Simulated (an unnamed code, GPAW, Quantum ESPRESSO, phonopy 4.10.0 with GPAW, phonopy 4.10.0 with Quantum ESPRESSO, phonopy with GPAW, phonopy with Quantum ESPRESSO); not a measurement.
## KSb3 (Pm-3m): zone-centre modes from displaced atoms

Wanted: relaxed cell and Γ modes of KSb3 (Pm-3m), from more than one program.

Main program and level: Quantum ESPRESSO 7.5; DFT PBEsol, scalar-relativistic, plane waves, PseudoDojo norm-conserving pseudopotentials (first level).

Most raw output is cut from this account.

The structure was built from a prototype and need not be the compound's stable phase.

## 1. The starting structure

It takes space group Pm-3m (No. 221, cubic). The conventional cell has a = 5.310 Å, b = 5.310 Å, c = 5.310 Å, α = 90.00°, β = 90.00°, γ = 90.00°. K has 12 Sb at 3.76 Å nearest. Sb has 8 Sb at 3.76 Å and 4 K at 3.76 Å nearest. Farther neighbours are not listed.

## 2. A first look

A cheap run with smearing and empty bands tells whether the crystal has a gap, which sets the smearing width and the k meshes later on.

This step: DFT PBEsol, scalar-relativistic, plane waves, PAW; PAW set soft_1 (unnamed code).

Contents of input.yaml:

```yaml
crystal:
  lattice:
    - [5.31045758, 0.0, 0.0]
    - [0.0, 5.31045758, 0.0]
    - [0.0, 0.0, 5.31045758]
  atoms:
    - { symbol: K, position: [0.0, 0.0, 0.0] }
    - { symbol: Sb, position: [0.0, 0.5, 0.5] }
    - { symbol: Sb, position: [0.5, 0.0, 0.5] }
    - { symbol: Sb, position: [0.5, 0.5, 0.0] }
kpoints:
  mp_grid: { grid: [4, 4, 4] }
hamiltonian:
  xc: pbesol
  pseudopotentials: { kind: paw, paw: { folder: soft_1 }, xc_functional: pbe }
scf:
  occupations: { method: gaussian, width: 0.1 }
output:
  forces: true
  stress: true
  eigenvalues: true
```

On the command line:

```sh
$ dft run input.yaml --threads 4 --pin off --max-ram 9216MiB --backend cpu --events-out ev --progress --plain --runs-dir out
```

The job ended after 0.86 s (4 threads of Arm Neoverse V2, shared host; peak memory 0.41 GiB; 2.8 s of CPU time).

Worked out from the results:

```yaml
pressure: -6.930 GPa
volume_per_atom: 37.44 Å³
gap_on_the_k_mesh: 0 eV
```

No gap opens on this mesh, so smearing is kept; the start stands at -6.9 GPa.

## 3. The level's own cell, Quantum ESPRESSO PBEsol

A level has its own equilibrium cell, which is sought here; levels that aren't relaxed below take the first one's cell. Plane waves with PseudoDojo NC potentials: the basis doesn't move with the atoms and converges with the cutoff.

This step: DFT PBEsol, scalar-relativistic, plane waves, PseudoDojo norm-conserving pseudopotentials (Quantum ESPRESSO 7.5).

Contents of relax.py:

```python
import os
import numpy as np
from ase.io import read, write
from ase.calculators.espresso import Espresso, EspressoProfile
from ase.constraints import FixSymmetry
from ase.optimize import BFGS
from ase.filters import FrechetCellFilter

def calculator(label):
    return Espresso(profile=EspressoProfile(command='mpirun -n 4 pw.x -nk 4', pseudo_dir=os.path.abspath('pseudo')), directory=label,
                    pseudopotentials={'K': 'K.upf', 'Sb': 'Sb.upf'}, kpts=(8, 8, 8),
                    input_data=dict(ecutwfc=84.0, ecutrho=336.0, occupations='smearing', smearing='fd', degauss=0.00735, conv_thr=1e-10,
                                    mixing_beta=0.7, electron_maxstep=200, tprnfor=True, tstress=True, disk_io='none'))

atoms = read('POSCAR')
atoms.set_constraint(FixSymmetry(atoms, symprec=1e-3))
atoms.calc = calculator('relax')
opt = BFGS(FrechetCellFilter(atoms), trajectory='relax.traj')
if not opt.run(fmax=0.002, steps=80):
    raise RuntimeError('relaxation not converged')
print('cell', atoms.cell.cellpar().round(4), 'volume per atom', round(atoms.get_volume() / len(atoms), 4))
```

Contents of POSCAR:

```
K  Sb
 1.0000000000000000
     5.3104575799999996    0.0000000000000000    0.0000000000000000
     0.0000000000000000    5.3104575799999996    0.0000000000000000
     0.0000000000000000    0.0000000000000000    5.3104575799999996
 K   Sb 
   1   3
Direct
  0.0000000000000000  0.0000000000000000  0.0000000000000000
  0.0000000000000000  0.5000000000000000  0.5000000000000000
  0.5000000000000000  0.0000000000000000  0.5000000000000000
  0.5000000000000000  0.5000000000000000  0.0000000000000000
```

On the command line:

```sh
$ python relax.py
```

Relaxation path:

```
step  energy less that of the first step (eV)  volume (Å³)
   1                                   0.0000       149.76
   2                                  -0.1142       147.14
   3                                  -0.8851       126.64
   4                                  -1.1638       109.00
   5                                  -1.1650       110.11
   6                                  -1.1650       109.93
```

```
conventional cell, symmetrised  before  after   change
                         a (Å)   5.310  4.790   -9.8 %
                         b (Å)   5.310  4.790   -9.8 %
                         c (Å)   5.310  4.790   -9.8 %
              volume (Å³/atom)   37.44  27.48  -26.6 %
```

Final coordinates:

```xyz
4
Lattice="4.7904 0.0000 0.0000 0.0000 4.7904 0.0000 0.0000 0.0000 4.7904" Properties=species:S:1:pos:R:3 pbc="T T T"
K     0.0000    0.0000    0.0000
Sb    0.0000    2.3952    2.3952
Sb    2.3952    0.0000    2.3952
Sb    2.3952    2.3952    0.0000
```

Worked out from the results:

| Quantity | Value |
| --- | --- |
| volume per atom | 27.48 Å³ |

The cutoff is raised for this step, since the stress converges more slowly than the forces and a low one would shrink the cell.

## 4. Displaced cells, Quantum ESPRESSO PBEsol (own cell)

At the zone centre all cells move alike, so single atoms of the unit cell are moved, by 0.03 Å along the few directions that symmetry leaves unlike.

Contents of forces.py:

```python
import os
import numpy as np
from ase.io import read, write
from ase.calculators.espresso import Espresso, EspressoProfile
from glob import glob

def calculator(label):
    return Espresso(profile=EspressoProfile(command='mpirun -n 4 pw.x -nk 4', pseudo_dir=os.path.abspath('pseudo')), directory=label,
                    pseudopotentials={'K': 'K.upf', 'Sb': 'Sb.upf'}, kpts=(8, 8, 8),
                    input_data=dict(ecutwfc=72.0, ecutrho=288.0, occupations='smearing', smearing='fd', degauss=0.00735, conv_thr=1e-10,
                                    mixing_beta=0.7, electron_maxstep=200, tprnfor=True, tstress=False, disk_io='none'))

forces = []
for name in sorted(glob('POSCAR-*')):
    atoms = read(name, format='vasp')
    atoms.calc = calculator(name.replace('POSCAR', 'disp'))
    forces.append(atoms.get_forces())
    print(name, 'energy', round(atoms.get_potential_energy(), 6), 'eV  largest force', round(float(abs(forces[-1]).max()), 5), 'eV/A', flush=True)
np.save('forces.npy', np.array(forces))
```

Contents of POSCAR:

```
K  Sb
 1.0000000000000000
     4.7904187999999985    0.0000000000000000    0.0000000000000000
     0.0000000000000000    4.7904187999999985    0.0000000000000000
     0.0000000000000000    0.0000000000000000    4.7904187999999985
 K   Sb 
   1   3
Direct
  0.0000000000000000  0.0000000000000000  0.0000000000000000
  0.0000000000000000  0.5000000000000000  0.5000000000000000
  0.5000000000000000  0.0000000000000000  0.5000000000000000
  0.5000000000000000  0.5000000000000000  0.0000000000000000
```

Contents of displace.py:

```python
import phonopy
from phonopy.interface.calculator import read_crystal_structure, write_supercells_with_displacements

cell, info = read_crystal_structure('POSCAR', interface_mode='vasp')
ph = phonopy.Phonopy(cell, supercell_matrix=[1, 1, 1], primitive_matrix='P')
ph.generate_displacements(distance=0.03)
write_supercells_with_displacements('vasp', ph.supercell, ph.supercells_with_displacements)
ph.save('phonopy_disp.yaml')
print(len(ph.supercells_with_displacements), 'displaced supercells of', len(ph.supercell), 'atoms')
```

On the command line:

```sh
$ python displace.py
$ python forces.py
```

The largest force components lie between 0.051 and 0.12 eV/Å.

## 5. From forces to phonons, Quantum ESPRESSO PBEsol (own cell)

Forces over shifts give the constants, symmetry fills in the rest, and the drift of the forces is removed so that the acoustic modes vanish at Γ.

Contents of phonons.py:

```python
import numpy as np
import phonopy

ph = phonopy.load('phonopy_disp.yaml', produce_fc=False, is_nac=False)
f = np.load('forces.npy')
ph.forces = f - f.mean(axis=1, keepdims=True)
ph.produce_force_constants()
ph.symmetrize_force_constants()
ph.run_qpoints([[0, 0, 0]])
print('THz', np.round(ph.qpoints.frequencies[0], 3))
ph.set_irreps([0, 0, 0], degeneracy_tolerance=0.05)
ph.show_irreps()
```

On the command line:

```sh
$ python phonons.py
```

Worked out from the results:

```yaml
highest_optical_zone_centre_mode_no_lo_to_term: 182.1 cm⁻¹
lowest_optical_zone_centre_mode: 31.97 cm⁻¹
```

No LO-TO term; unit eigenvectors of the mass-weighted matrix. Modes at Γ, with each element's share of the kinetic energy:

```
mode  frequency (cm⁻¹)  symmetry  K %  Sb %
   1               0.0       T1u   10    90
   2               0.0       T1u   10    90
   3               0.0       T1u   10    90
   4              32.0       T1u    5    95
   5              32.0       T1u    5    95
   6              32.0       T1u    5    95
   7              73.4       T2u    0   100
   8              73.4       T2u    0   100
   9              73.4       T2u    0   100
  10             182.1       T1u   85    15
  11             182.1       T1u   85    15
  12             182.1       T1u   85    15
```

Displacements in mode 6 (32.0 cm⁻¹), the largest set to 1:
```
K1   0.08 -0.49 -0.05
Sb2 -0.16 -0.42 -0.04
Sb3  0.07  1.00 -0.04
Sb4  0.07 -0.42  0.09
```

Displacements in mode 12 (182.1 cm⁻¹), the largest set to 1:
```
K1   0.00  0.07  1.00
Sb2  0.00 -0.01 -0.17
Sb3  0.00  0.00 -0.17
Sb4  0.00 -0.01  0.02
```

The lowest optical mode at Γ lies at 32 cm⁻¹.

## 6. Forces on displaced atoms, GPAW LDA

Plane waves don't move with the atoms and converge with the cutoff; the PAW setups add fixed atomic parts.

This step: DFT LDA, scalar-relativistic, plane waves, GPAW PAW setups (GPAW 26.7.0).

Contents of forces.py:

```python
import os
import numpy as np
from ase.io import read, write
from gpaw import GPAW, PW, FermiDirac
from glob import glob
from ase.parallel import parprint, world

def calculator(label):
    return GPAW(mode=PW(500), xc='LDA', kpts={'size': (10, 10, 10), 'gamma': True}, occupations=FermiDirac(0.1),
                convergence={'forces': 1e-4, 'density': 1e-7}, maxiter=200, txt=label + '.txt')

forces = []
for name in sorted(glob('POSCAR-*')):
    atoms = read(name, format='vasp')
    atoms.calc = calculator(name.replace('POSCAR', 'disp'))
    forces.append(atoms.get_forces())
    parprint(name, 'energy', round(atoms.get_potential_energy(), 6), 'eV  largest force', round(float(abs(forces[-1]).max()), 5), 'eV/A', flush=True)
if world.rank == 0:
    np.save('forces.npy', np.array(forces))
```

POSCAR is that of step 4.

displace.py is that of step 4.

On the command line:

```sh
$ python displace.py
$ mpirun -n 4 gpaw python forces.py
```

Numbers from this step:

```
net force left over, by displaced cell : 3.00e-5, 4.00e-5 eV/Å
```

The largest force components lie between 0.042 and 0.11 eV/Å.

## 7. From forces to phonons, GPAW LDA

phonons.py is that of step 5.

On the command line:

```sh
$ python phonons.py
```

Numbers from this step:

* highest optical zone-centre mode (no LO-TO term): 175.7 cm⁻¹
* lowest optical zone-centre mode: -18.23 cm⁻¹

No LO-TO term; unit eigenvectors of the mass-weighted matrix. The modes at Γ (shares of kinetic energy by element, %) (negative means imaginary):

```
mode  frequency (cm⁻¹)  symmetry  K %  Sb %
   1             -18.2       T1u    5    95
   2             -18.2       T1u    5    95
   3             -18.2       T1u    5    95
   4               0.0       T1u   10    90
   5               0.0       T1u   10    90
   6               0.0       T1u   10    90
   7              67.2       T2u    0   100
   8              67.2       T2u    0   100
   9              67.2       T2u    0   100
  10             175.7       T1u   85    15
  11             175.7       T1u   85    15
  12             175.7       T1u   85    15
```

Displacements in mode 1 (-18.2 cm⁻¹), the largest set to 1:
```
K1  -0.18 -0.14 -0.47
Sb2  0.38 -0.13 -0.42
Sb3 -0.16  0.30 -0.42
Sb4 -0.16 -0.13  1.00
```

Displacements in mode 8 (67.2 cm⁻¹), the largest set to 1:
```
K1   0.00  0.00  0.00
Sb2  0.00  0.05  1.00
Sb3 -0.01  0.00 -1.00
Sb4  0.01 -0.05  0.00
```

The highest optical mode goes from 182 cm⁻¹ in the first level to 176 cm⁻¹ in the same cell, which was relaxed with PBEsol and not with LDA. An imaginary mode of 18i cm⁻¹ appears.

## 8. Side by side: Quantum ESPRESSO PBEsol PseudoDojo 72 (own cell) and GPAW LDA 500

Both runs label their modes, so like is set beside like.

Numbers from this step:

- root-mean-square difference: 29.43 cm⁻¹
- largest difference: 50.2 cm⁻¹

Optical modes, paired by symmetry label. Frequencies side by side, by row:

```
q (reciprocal lattice)  mode  Quantum ESPRESSO PBEsol PseudoDojo 72 (own cell) (cm⁻¹)  GPAW LDA 500 (cm⁻¹)
                 0 0 0     4                                                    31.97               -18.23
                 0 0 0     5                                                    31.97               -18.23
                 0 0 0     6                                                    31.97               -18.23
                 0 0 0     7                                                    73.37                67.25
                 0 0 0     8                                                    73.37                67.25
                 0 0 0     9                                                    73.37                67.25
                 0 0 0    10                                                    182.1                175.7
                 0 0 0    11                                                    182.1                175.7
                 0 0 0    12                                                    182.1                175.7
```

The largest difference on the solved modes is 50.2 cm⁻¹, 28 % of the first level's highest frequency, on a mode that goes from 32 to 18i cm⁻¹.

## 9. Displaced cells, GPAW LDA dzp

Atomic orbitals (dzp) on a grid make a smaller and less complete basis than plane waves.

This step: DFT LDA, scalar-relativistic, numerical atomic orbitals (dzp), GPAW PAW setups (GPAW 26.7.0).

Changes to forces.py since step 6:

```diff
@@ -3,3 +3,3 @@
 from ase.io import read, write
-from gpaw import GPAW, PW, FermiDirac
+from gpaw import GPAW, FermiDirac
 from glob import glob
@@ -8,4 +8,4 @@
 def calculator(label):
-    return GPAW(mode=PW(500), xc='LDA', kpts={'size': (10, 10, 10), 'gamma': True}, occupations=FermiDirac(0.1),
-                convergence={'forces': 1e-4, 'density': 1e-7}, maxiter=200, txt=label + '.txt')
+    return GPAW(mode='lcao', basis='dzp', h=0.14, xc='LDA', kpts={'size': (10, 10, 10), 'gamma': True},
+                occupations=FermiDirac(0.1), convergence={'density': 1e-7}, maxiter=200, txt=label + '.txt')
```

POSCAR is that of step 6.

displace.py is that of step 6.

On the command line:

```sh
$ python displace.py
$ mpirun -n 4 gpaw python forces.py
```

The run was cut off at its time limit.

The time allotted to this level ran out, so this level gives no phonons.

## 10. All levels side by side

Results are set side by side.

Optical modes at the zone centre, no LO-TO term. Levels:

```
                                           level  volume (Å³/atom)  highest (cm⁻¹)  median (cm⁻¹)  lowest optical (cm⁻¹)  imaginary modes
Quantum ESPRESSO PBEsol PseudoDojo 72 (own cell)             27.48           182.1           73.4                     32                0
                                    GPAW LDA 500             27.48           175.7           67.2                  -18.2                3
```

The highest mode spans 175.7 to 182.1 cm⁻¹ over the rows.

## 11. Results

```
space group after relaxation                                                      : Pm-3m
highest and lowest optical mode, Quantum ESPRESSO PBEsol PseudoDojo 72 (own cell) : 182 and 32 cm⁻¹
highest and lowest optical mode, GPAW LDA 500                                     : 176 and -18 cm⁻¹
highest optical zone-centre mode (no LO-TO term) (first level)                    : 182.1 cm⁻¹
```

What this shows: With Quantum ESPRESSO PBEsol the optical modes of KSb3 at the zone centre run from 32 to 182 cm⁻¹, so it is stable at Γ. In the first level's cell, GPAW LDA 500 misses Quantum ESPRESSO PBEsol PseudoDojo 72 by 16 % of its highest frequency (root mean square). Imaginary modes count as negative numbers here; near zero a small change of the force constants moves a frequency far, so these shares overstate differences in soft modes and another measure could rank the levels otherwise. The levels ran on unlike k meshes (10×10×10 and 8×8×8), which enters the differences in a metal. No phonons were obtained from GPAW LDA dzp. Only GPAW LDA 500 has imaginary modes at the zone centre. These are harmonic frequencies at zero temperature: anharmonic shifts and linewidths and thermal expansion are left out. Spin-orbit coupling is left out, which can matter for the heavy elements here. The functional closes or nearly closes the gap here, so the crystal was run with smearing as for a metal, whatever it is in nature. The unnamed code's run uses PAW files made for PBE under another functional. The structure is a hypothetical one, built on a prototype. The electrons are smeared by 0.1 eV in the forces, which acts like an electron temperature; in a metal or semimetal, modes can move by several per cent with it and with the k mesh.

[Host names and launcher messages were left out of these logs when they were recorded.]

[Logs are printed without paths, hosts, clocks, repeated set-up lines and the standing remarks that a program may print on its own settings, such as how far it seeks lower states.]

[Hosts, paths, dates, database ids (printed as entryN), source tags and the programs' standing remarks are cut or masked in the printed files.]
